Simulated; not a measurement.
# Simulated STM of Ag(110)-(2x1)-K surface alloy

Aim: Tersoff-Hamann images and vacuum spectra of Ag(110)-(2x1)-K surface alloy.

Calculated with an electronic-structure code; plane-wave DFT, LDA, built-in PAW, in the first sound run; inputs show where later runs differ.

## 1. The starting structure

The cell holds 10 atoms: 9 Ag and 1 K. Cell: a = 4.090 Å, b = 5.784 Å, c = 24.012 Å, α = 90.0°, β = 90.0°, γ = 90.0°. Vacuum lies along c.

## 2. Relaxation

The structure is relaxed first, because levels and dipoles at a surface follow the positions of the outer atoms.

input.yaml reads:

```yaml
crystal:
  lattice:
    - [4.09, 0.0, 0.0]
    - [0.0, 5.7841334701, 0.0]
    - [0.0, 0.0, 24.0121334701]
  atoms:
    - { symbol: Ag, position: [0.0, 0.0, 0.3539877042] }
    - { symbol: Ag, position: [0.0, 0.5, 0.3539877042] }
    - { symbol: Ag, position: [0.5, 0.25, 0.4142086491] }
    - { symbol: Ag, position: [0.5, 0.75, 0.4142086491] }
    - { symbol: Ag, position: [0.0, 0.0, 0.4744295941] }
    - { symbol: Ag, position: [0.0, 0.5, 0.4744295941] }
    - { symbol: Ag, position: [0.5, 0.25, 0.534650539] }
    - { symbol: Ag, position: [0.5, 0.75, 0.534650539] }
    - { symbol: Ag, position: [0.0, 0.0, 0.5948714839] }
    - { symbol: K, position: [0.0, 0.5, 0.6460122958] }
kpoints:
  mp_grid: { grid: [7, 5, 1] }
hamiltonian:
  xc: lda
scf:
  occupations: { method: fermi_dirac, width: 0.1 }
  convergence: { dr2_threshold: 1.0e-08 }
efield:
  axis: 3
  dipole_correction: true
  ramp_position: 0.97
  ramp_width: 0.06
relax:
  f_tol: 0.015
  max_steps: 90
  constraints: [{ sites: [0, 1, 2, 3] }]
output:
  write_potential: true
  write_density: true
  volumetric_format: npy
```

Started as:

```console
> dft run input.yaml --threads 4 --pin off --max-ram 6144MiB --backend cpu --events-out ev --progress --plain --runs-dir out
```

Numbers of over 12 decimals in the logs are rounded to 6 here.

Output:

```text
Engine: dft, x86_64-unknown-linux-gnu
Pseudopotentials: kind: paw
Pseudopotential: Ag, paw, valence charge 19, recommended cutoff 420 eV (normal), Ag.paw
Pseudopotential: K, paw, valence charge 9, recommended cutoff 420 eV (normal), K.paw
Functional definition: SPW92
  exchange = slater_x
  correlation = pw_c
Crystal: 10 atoms, lattice volume = 568.058 Å³
Basis set: ecut = 420 eV, 11127 PW (Γ)
Bands: 108, of which v1, the nominal top of the filled ones, is band 90 counted from 1 (89 counted from 0)
Symmetry: 4 space group operations
Space group: Pmm2 (ITA 25), of the structure as read, at distance tolerance 8.3e-5 Å
k-points: 12 of 35
Non-local potential: Ag, projectors of the file, l = 0: 3, l = 1: 2, l = 2: 2, l = 3: 1
Non-local potential: K, projectors of the file, l = 0: 3, l = 1: 2, l = 2: 2
PAW form: soft (Blöchl's): semilocal exchange-correlation on the pseudo side does not see the compensation charge
PAW frozen core: Ag, regenerated for the run's functional, and the local potential with it (the file was generated under x = pbe(κ = 0.804, μ = 0.219515), c = pbe(β = 0.066725))
PAW frozen core: K, regenerated for the run's functional, and the local potential with it (the file was generated under x = pbe(κ = 0.804, μ = 0.219515), c = pbe(β = 0.066725))
PAW one-centre angular grid: Ag, 590 points (default); XC on 64 Gauss nodes
PAW one-centre angular grid: K, 110 points (default); XC on 64 Gauss nodes
Initial density: superposition of atomic densities (neutral atoms: chi_scale 0, normalization atom), corrected by the library's trained network
Initial wavefunctions: pseudopotential atomic-orbital guess
Functional: x = slater, c = lda
SCF iter   1: F=—  HF=-68616.210838 eV  |F-HF|=—  |Δ(HF+E_count)|=         —  Δρ=6.59e-3  dr2=6.93e-1  ethr=1.77e-3  p=0.186 e·Å  D=5.92e-2 V/Å  ΔV_dip=-1.42 eV  dr2_dipole=3.02e-1  V_vac-E_F(+/−)=2.96/4.38 eV  ⟨swp⟩=7.5  Hψ=5448  notcnv=0  defer=44
efield: sawtooth ramp at fractional position 0.9700 (set: `efield.ramp_position`, or a place that a band, a saddle search or an elastic batch's reference lends), width 0.0600; the density the first Hamiltonian is built on has a dipole p = 0.186 e·Å; the dipole correction subtracts the counter field D = 5.92e-2 V/Å, which shifts the + side's vacuum level by -1.42 eV against the − side's; the planar-averaged density in the ramp window peaks in size at 6.3e-6 e/Å³
preconditioner: auto → LDOS  [metal: Δε(μ)=0.082 eV  Ē_g=8.285 eV  σ=0.100 eV  W_gap=0.19  n_scr=118 (ndim 8)  ℏωp=16.0 eV  f_vac=0.615  D(μ)=3.35/eV (n_scr^D=6)  β→1.0]
SCF iter   2: F=—  HF=-68616.235906 eV  |F-HF|=—  |Δ(HF+E_count)|=   2.51e-2  Δρ=9.72e-3  dr2=4.72e-1  ethr=3.85e-4  p=0.344 e·Å  D=1.10e-1 V/Å  ΔV_dip=-2.63 eV  dr2_dipole=1.37e-2  V_vac-E_F(+/−)=1.93/4.56 eV  ⟨swp⟩=2.4  Hψ=2639  notcnv=0  defer=72
SCF iter   3: F=—  HF=-68616.098873 eV  |F-HF|=—  |Δ(HF+E_count)|=   1.37e-1  Δρ=1.39e-3  dr2=1.21e-2  ethr=2.62e-4  p=0.304 e·Å  D=9.67e-2 V/Å  ΔV_dip=-2.32 eV  dr2_dipole=2.34e-3  V_vac-E_F(+/−)=2.18/4.50 eV  ⟨swp⟩=2.0  Hψ=1958  notcnv=0  defer=72
SCF iter   4: F=—  HF=-68616.095563 eV  |F-HF|=—  |Δ(HF+E_count)|=   3.31e-3  Δρ=2.45e-4  dr2=4.15e-4  ethr=6.72e-6  p=0.320 e·Å  D=1.02e-1 V/Å  ΔV_dip=-2.45 eV  dr2_dipole=9.27e-7  V_vac-E_F(+/−)=2.05/4.49 eV  ⟨swp⟩=2.0  Hψ=2045  notcnv=0  defer=71
SCF iter   5: F=—  HF=-68616.095523 eV  |F-HF|=—  |Δ(HF+E_count)|=   3.98e-5  Δρ=1.44e-4  dr2=1.48e-4  ethr=2.30e-7  p=0.321 e·Å  D=1.02e-1 V/Å  ΔV_dip=-2.45 eV  dr2_dipole=9.92e-7  V_vac-E_F(+/−)=2.04/4.49 eV  ⟨swp⟩=2.1  Hψ=2310  notcnv=0  defer=71
SCF iter   6: F=—  HF=-68616.095524 eV  |F-HF|=—  |Δ(HF+E_count)|=   4.86e-7  Δρ=3.51e-5  dr2=2.10e-5  ethr=8.22e-8  p=0.322 e·Å  D=1.03e-1 V/Å  ΔV_dip=-2.46 eV  dr2_dipole=4.45e-6  V_vac-E_F(+/−)=2.03/4.49 eV  ⟨swp⟩=2.0  Hψ=2305  notcnv=0  defer=71
SCF iter   7: F=—  HF=-68616.095505 eV  |F-HF|=—  |Δ(HF+E_count)|=   1.82e-5  Δρ=1.52e-5  dr2=3.35e-6  ethr=1.17e-8  p=0.323 e·Å  D=1.03e-1 V/Å  ΔV_dip=-2.47 eV  dr2_dipole=1.30e-6  V_vac-E_F(+/−)=2.02/4.49 eV  ⟨swp⟩=2.0  Hψ=1878  notcnv=0  defer=71
SCF iter   8: F=—  HF=-68616.095868 eV  |F-HF|=—  |Δ(HF+E_count)|=   3.63e-4  Δρ=4.65e-6  dr2=2.35e-7  ethr=1.86e-9  p=0.324 e·Å  D=1.03e-1 V/Å  ΔV_dip=-2.48 eV  dr2_dipole=9.26e-9  V_vac-E_F(+/−)=2.01/4.49 eV  ⟨swp⟩=2.1  Hψ=1895  notcnv=0  defer=71
SCF iter   9: F=—  HF=-68616.095869 eV  |F-HF|=—  |Δ(HF+E_count)|=   5.06e-8  Δρ=3.04e-6  dr2=7.07e-8  ethr=1.31e-10  p=0.324 e·Å  D=1.03e-1 V/Å  ΔV_dip=-2.48 eV  dr2_dipole=6.68e-9  V_vac-E_F(+/−)=2.01/4.49 eV  ⟨swp⟩=2.0  Hψ=2245  notcnv=0  defer=71
SCF iter  10: F=-68616.095869 eV  HF=-68616.095869 eV  |F-HF|=8.29e-10  |Δ(HF+E_count)|=   2.90e-9  Δρ=9.14e-7  dr2=5.93e-9  ethr=5.56e-12  p=0.324 e·Å  D=1.03e-1 V/Å  ΔV_dip=-2.48 eV  dr2_dipole=1.11e-11  V_vac-E_F(+/−)=2.01/4.49 eV  ⟨swp⟩=7.0  Hψ=8221  notcnv=0
SCF 1 converged in 10 iterations: F = -68616.095869 eV  dr2 = 5.93e-9
  greatest PAW one-centre occupation: 1.002 electrons in one spin orbital (limit 2), on the Ag atom at site 3 (counted from 0), in its partial waves of l = 0
relax step   1: F+E_penalty+E_count = -68616.09586854 eV  Δ(F+E_penalty+E_count) = +0.000e0 eV  max|allowed force component| = 9.916e-1 eV/Å  Δτ_max = 0.0000 Å  (10 SCF iters, accepted)
Initial density: handed on by an earlier stage of this run
Initial wavefunctions: those handed on with the density
iter 1 solved again at ethr=4.37e-5 eV; its pass at ethr=3.10e-3 eV (dr2=7.87e-2 eV) is discarded
SCF iter   1: F=—  HF=-68616.313445 eV  |F-HF|=—  |Δ(HF+E_count)|=         —  Δρ=3.19e-3  dr2=6.74e-2  ethr=4.37e-5  p=0.324 e·Å  D=1.03e-1 V/Å  ΔV_dip=-2.48 eV  dr2_dipole=8.29e-3  V_vac-E_F(+/−)=1.98/4.47 eV  ⟨swp⟩=1.8  Hψ=4977  notcnv=0  defer=62
efield: sawtooth ramp at fractional position 0.9700 (set: `efield.ramp_position`, or a place that a band, a saddle search or an elastic batch's reference lends), width 0.0600; the density the first Hamiltonian is built on has a dipole p = 0.324 e·Å; the dipole correction subtracts the counter field D = 1.03e-1 V/Å, which shifts the + side's vacuum level by -2.48 eV against the − side's; the planar-averaged density in the ramp window peaks in size at 1.9e-6 e/Å³
preconditioner: auto → LDOS  [metal: Δε(μ)=0.098 eV  Ē_g=8.250 eV  σ=0.100 eV  W_gap=0.23  n_scr=118 (ndim 8)  ℏωp=16.0 eV  f_vac=0.620  D(μ)=3.28/eV (n_scr^D=6)  β→1.0]
[...]
SCF iter   9: F=—  HF=-68616.419438 eV  |F-HF|=—  |Δ(HF+E_count)|=   2.67e-8  Δρ=2.64e-6  dr2=4.48e-8  ethr=1.33e-10  p=0.334 e·Å  D=1.06e-1 V/Å  ΔV_dip=-2.56 eV  dr2_dipole=3.46e-11  V_vac-E_F(+/−)=1.91/4.46 eV  ⟨swp⟩=2.2  Hψ=2306  notcnv=0  defer=73
SCF iter  10: F=-68616.419438 eV  HF=-68616.419438 eV  |F-HF|=1.27e-9  |Δ(HF+E_count)|=   6.69e-9  Δρ=6.72e-7  dr2=2.71e-9  ethr=5.56e-12  p=0.334 e·Å  D=1.06e-1 V/Å  ΔV_dip=-2.56 eV  dr2_dipole=8.15e-12  V_vac-E_F(+/−)=1.91/4.46 eV  ⟨swp⟩=8.5  Hψ=7676  notcnv=0
SCF 3 converged in 10 iterations: F = -68616.419438 eV  dr2 = 2.71e-9
relax step   3: F+E_penalty+E_count = -68616.41943794 eV  Δ(F+E_penalty+E_count) = -1.263e-1 eV  max|allowed force component| = 2.347e-1 eV/Å  Δτ_max = 0.1947 Å  (10 SCF iters, accepted)
[...]
relax step   4: F+E_penalty+E_count = -68616.44671561 eV  Δ(F+E_penalty+E_count) = -2.728e-2 eV  max|allowed force component| = 4.545e-2 eV/Å  Δτ_max = 0.1800 Å  (9 SCF iters, accepted)
SCF iter   1: F=—  HF=-68616.447612 eV  |F-HF|=—  |Δ(HF+E_count)|=         —  Δρ=2.41e-4  dr2=4.02e-4  ethr=1.54e-6  p=0.320 e·Å  D=1.02e-1 V/Å  ΔV_dip=-2.45 eV  dr2_dipole=6.73e-5  V_vac-E_F(+/−)=2.02/4.46 eV  ⟨swp⟩=3.2  Hψ=3084  notcnv=0  defer=68
efield: sawtooth ramp at fractional position 0.9700 (set: `efield.ramp_position`, or a place that a band, a saddle search or an elastic batch's reference lends), width 0.0600; the density the first Hamiltonian is built on has a dipole p = 0.320 e·Å; the dipole correction subtracts the counter field D = 1.02e-1 V/Å, which shifts the + side's vacuum level by -2.45 eV against the − side's; the planar-averaged density in the ramp window peaks in size at 7.5e-7 e/Å³
preconditioner: auto → LDOS  [metal: Δε(μ)=0.087 eV  Ē_g=8.383 eV  σ=0.100 eV  W_gap=0.21  n_scr=118 (ndim 8)  ℏωp=16.0 eV  f_vac=0.634  D(μ)=3.16/eV (n_scr^D=6)  β→1.0]
SCF iter   2: F=—  HF=-68616.447550 eV  |F-HF|=—  |Δ(HF+E_count)|=   6.26e-5  Δρ=1.16e-4  dr2=1.15e-4  ethr=2.23e-7  p=0.318 e·Å  D=1.01e-1 V/Å  ΔV_dip=-2.43 eV  dr2_dipole=1.66e-5  V_vac-E_F(+/−)=2.03/4.46 eV  ⟨swp⟩=2.0  Hψ=2153  notcnv=0  defer=68
SCF iter   3: F=—  HF=-68616.447519 eV  |F-HF|=—  |Δ(HF+E_count)|=   3.01e-5  Δρ=6.44e-5  dr2=2.47e-5  ethr=6.42e-8  p=0.318 e·Å  D=1.01e-1 V/Å  ΔV_dip=-2.43 eV  dr2_dipole=1.49e-7  V_vac-E_F(+/−)=2.03/4.46 eV  ⟨swp⟩=2.1  Hψ=2145  notcnv=0  defer=68
SCF iter   4: F=—  HF=-68616.447543 eV  |F-HF|=—  |Δ(HF+E_count)|=   2.31e-5  Δρ=2.09e-5  dr2=2.73e-6  ethr=1.37e-8  p=0.318 e·Å  D=1.01e-1 V/Å  ΔV_dip=-2.43 eV  dr2_dipole=1.82e-7  V_vac-E_F(+/−)=2.03/4.46 eV  ⟨swp⟩=2.0  Hψ=2274  notcnv=0  defer=68
SCF iter   5: F=—  HF=-68616.447905 eV  |F-HF|=—  |Δ(HF+E_count)|=   3.63e-4  Δρ=5.01e-6  dr2=1.82e-7  ethr=1.52e-9  p=0.318 e·Å  D=1.01e-1 V/Å  ΔV_dip=-2.43 eV  dr2_dipole=1.04e-8  V_vac-E_F(+/−)=2.03/4.46 eV  ⟨swp⟩=2.0  Hψ=1879  notcnv=0  defer=68
SCF iter   6: F=—  HF=-68616.447905 eV  |F-HF|=—  |Δ(HF+E_count)|=   8.16e-9  Δρ=1.91e-6  dr2=3.11e-8  ethr=1.01e-10  p=0.318 e·Å  D=1.01e-1 V/Å  ΔV_dip=-2.43 eV  dr2_dipole=1.43e-9  V_vac-E_F(+/−)=2.03/4.46 eV  ⟨swp⟩=2.0  Hψ=1885  notcnv=0  defer=68
SCF iter   7: F=-68616.447905 eV  HF=-68616.447905 eV  |F-HF|=1.47e-9  |Δ(HF+E_count)|=   4.31e-9  Δρ=5.62e-7  dr2=3.01e-9  ethr=5.56e-12  p=0.318 e·Å  D=1.01e-1 V/Å  ΔV_dip=-2.43 eV  dr2_dipole=2.01e-10  V_vac-E_F(+/−)=2.03/4.46 eV  ⟨swp⟩=8.2  Hψ=7694  notcnv=0
SCF 5 converged in 7 iterations: F = -68616.447905 eV  dr2 = 3.01e-9
relax step   5: F+E_penalty+E_count = -68616.44790519 eV  Δ(F+E_penalty+E_count) = -1.190e-3 eV  max|allowed force component| = 7.666e-3 eV/Å  Δτ_max = 0.0168 Å  (7 SCF iters, accepted)
NSCF: frozen V_eff on 12 k-points
the band table was solved once a step of the walk had ended and its energy, with any forces and stress, was formed, with the checks that follow a solve (6497 applications of the Hamiltonian). They found nothing against the state; the energy, forces and stress were not computed again (output.eigenvalues in the input reference)
WARN: The output density's exchange-correlation potential varies sharply where the density is thin. Do not read a vacuum level from v_tot or v_xc, or from such a field of the output density. On a cell that repeats whose density bears no net charge and no dipole along the vacuum's axis use v_es (v_loc + v_h of the components); under efield.dipole_correction with no amplitude use v_es + v_field, which holds any externa [...]
SCF converged after 7 iterations
Free energy (F): -68616.447905 eV
Harris-Foulkes:  -68616.447905 eV  (|F-HF|=1.47e-9)
Internal energy: -68616.343589 eV  (E = F + TS)
E sigma→0 (E₀):  -68616.395747 eV
Entropy (-TS):   -0.104317 eV (-10.432 meV/atom)
Fermi energy:    2.756560 eV
Dipole field:    D = 0.101226 V/Å  (p = 0.317778 e·Å, saw-weighted, corrected)
Work function:   Φ+ = 2.0311 eV   Φ− = 4.4618 eV
Levels:          The Fermi level and band energies are counted from a zero that moves with the ramp; work functions are not
--- Per-component energies (eV) ---
  E_band       = -4711.707257
  E_kinetic    = 5002.944986
  E_local      = -275637.182335  (includes V_loc(G=0)·N_el)
  E_nonlocal   = 795.662989
  E_hartree    = 135568.261300
  E_xc         = -1782.400878
  E_vxc        = -2270.122252  (∫ρ·V_xc dr)
  E_paw        = -34678.196500  (= ΣΔE_a)
  E_vpaw       = -3754.745098  (= ΣTr[D̂ρ^β])
  E_aug_tail   = 0.002344  (compensation charges beyond the density's cutoff)
  E_efield     = 0.016084  (sawtooth field / dipole correction)
  E_vefield    = 15.215659  (∫n·V_field dr)
  E_ewald      = 102107.767655
  E_core_change = 6.780767  (= ΣΔE_core)
  E_smearing   = -0.104317  (= −TS)
  E_closure    = -0.000000  (closes the sum)
  Σ components = -68616.447905   (vs F -68616.447905, Δ=0.00e0)
--- Forces (eV/Å), atoms counted from 1 ---
  atom   1  Ag    -0.00000000     0.00000000     0.38819365
  atom   2  Ag    -0.00000000     0.00000000     0.73941932
  atom   3  Ag     0.00000000     0.18494735    -0.57062614
  atom   4  Ag     0.00000000    -0.18494735    -0.57062614
  atom   5  Ag    -0.00000000     0.00000000     0.00541268
  atom   6  Ag    -0.00000000    -0.00000000     0.00192307
  atom   7  Ag    -0.00000000     0.00258263     0.00766592
  atom   8  Ag     0.00000000    -0.00258263     0.00766592
  atom   9  Ag     0.00000000     0.00000000    -0.00186474
  atom  10  K      0.00000000     0.00000000    -0.00692394
  max |Σ_I F_I| component: 2.40e-4 eV/Å
--- Band table (eV; the first three rows and the last of 12) ---
  k-point 0: bands = [... 86 lower, 0.0647, 1.1561, 2.3774, 2.4737, 3.1348, 3.3688, 3.8665, 4.3312, ... 14 higher]
  k-point 1: bands = [... 86 lower, 0.0128, 0.6704, 1.3179, 1.8486, 3.3116, 3.8557, 4.4437, 4.6802, ... 14 higher]
  k-point 2: bands = [... 86 lower, -0.0976, 0.0435, 0.4627, 1.8991, 2.8349, 3.8321, 4.5782, 5.0941, ... 14 higher]
  k-point 11: bands = [... 86 lower, 0.7764, 1.2961, 1.7278, 2.1769, 2.8237, 3.0003, 3.8109, 4.1096, ... 14 higher]
--- Relaxed structure (5 steps of the walk, 5 accepted, 0 SCFs on fresh bases) ---
  F+E_penalty+E_count = -68616.44790519 eV   max|allowed force component| = 7.666e-3 eV/Å
  atoms:
    - { symbol: Ag, position: [0.0, 0.0, 0.3539877042] }
    - { symbol: Ag, position: [0.0, 0.5, 0.3539877042] }
    - { symbol: Ag, position: [0.500000, 0.25, 0.4142086491] }
    - { symbol: Ag, position: [0.500000, 0.75, 0.4142086491] }
    - { symbol: Ag, position: [2.6150065724663654e-18, 0, 0.466406] }
    - { symbol: Ag, position: [1.6304184295268747e-19, 0.5, 0.473929] }
    - { symbol: Ag, position: [0.500000, 0.249808, 0.529318] }
    - { symbol: Ag, position: [0.500000, 0.750192, 0.529318] }
    - { symbol: Ag, position: [5.8882258892244836e-18, 0, 0.576804] }
    - { symbol: K, position: [6.950882392556851e-18, 0.5, 0.624684] }
```

Wall time 51 s (4 threads of Intel Xeon 6975P-C (Granite Rapids), shared host); peak memory 1.6 GiB.

Step by step:

| step | energy less that of the first step (eV) | largest force component (eV/Å) |
| --- | --- | --- |
| 1 | 0.0000 | 0.9916 |
| 2 | -0.1973 | 0.4889 |
| 3 | -0.3236 | 0.2347 |
| 4 | -0.3508 | 0.0455 |
| 5 | -0.3520 | 0.0077 |

The run keeps the 4 symmetry operations that it works with, so distortions that break them were not tested.

The atoms that moved most (Å):

| atom | dx | dy | dz | length |
| --- | --- | --- | --- | --- |
| K10 | 0.000 | 0.000 | -0.512 | 0.512 |
| Ag9 | 0.000 | 0.000 | -0.434 | 0.434 |
| Ag5 | 0.000 | 0.000 | -0.193 | 0.193 |
| Ag7 | 0.000 | -0.001 | -0.128 | 0.128 |
| Ag8 | 0.000 | 0.001 | -0.128 | 0.128 |
| Ag6 | 0.000 | 0.000 | -0.012 | 0.012 |

The relaxed structure:

```cif
data_structure
_symmetry_space_group_name_H-M 'P 1'
_symmetry_Int_Tables_number 1
_cell_length_a 4.0900
_cell_length_b 5.7841
_cell_length_c 24.0121
_cell_angle_alpha 90.000
_cell_angle_beta 90.000
_cell_angle_gamma 90.000
_cell_volume 568.06
loop_
_atom_site_label
_atom_site_type_symbol
_atom_site_fract_x
_atom_site_fract_y
_atom_site_fract_z
_atom_site_occupancy
Ag1 Ag 0.00000 0.00000 0.35399 1
Ag2 Ag 0.00000 0.50000 0.35399 1
Ag3 Ag 0.50000 0.25000 0.41421 1
Ag4 Ag 0.50000 0.75000 0.41421 1
Ag5 Ag 0.00000 0.00000 0.46641 1
Ag6 Ag 0.00000 0.50000 0.47393 1
Ag7 Ag 0.50000 0.24981 0.52932 1
Ag8 Ag 0.50000 0.75019 0.52932 1
Ag9 Ag 0.00000 0.00000 0.57680 1
K10 K 0.00000 0.50000 0.62468 1
```

Numbers from this step:

```yaml
energy_at_zero_smearing: -68616.3957 eV
work_function_upper_face: 2.031 eV
work_function_lower_face: 4.462 eV
dipole_along_the_normal: 0.3178 e·Å
step_between_the_vacuum_levels: -2.431 eV
```

The relaxation took 5 steps and lowered the energy by 0.35 eV; the largest force on the free atoms ends at 0.0077 eV/Å.

The work function of the upper face is 2.03 eV.

(Continued in part 2 of 3.)

[Logs are printed without paths, hosts, clocks, repeated set-up lines and the standing remarks that a program may print on its own settings, such as how far it seeks lower states.]

[Hosts, paths, dates, database ids (printed as entryN), source tags and the programs' standing remarks are cut or masked in the printed files.]
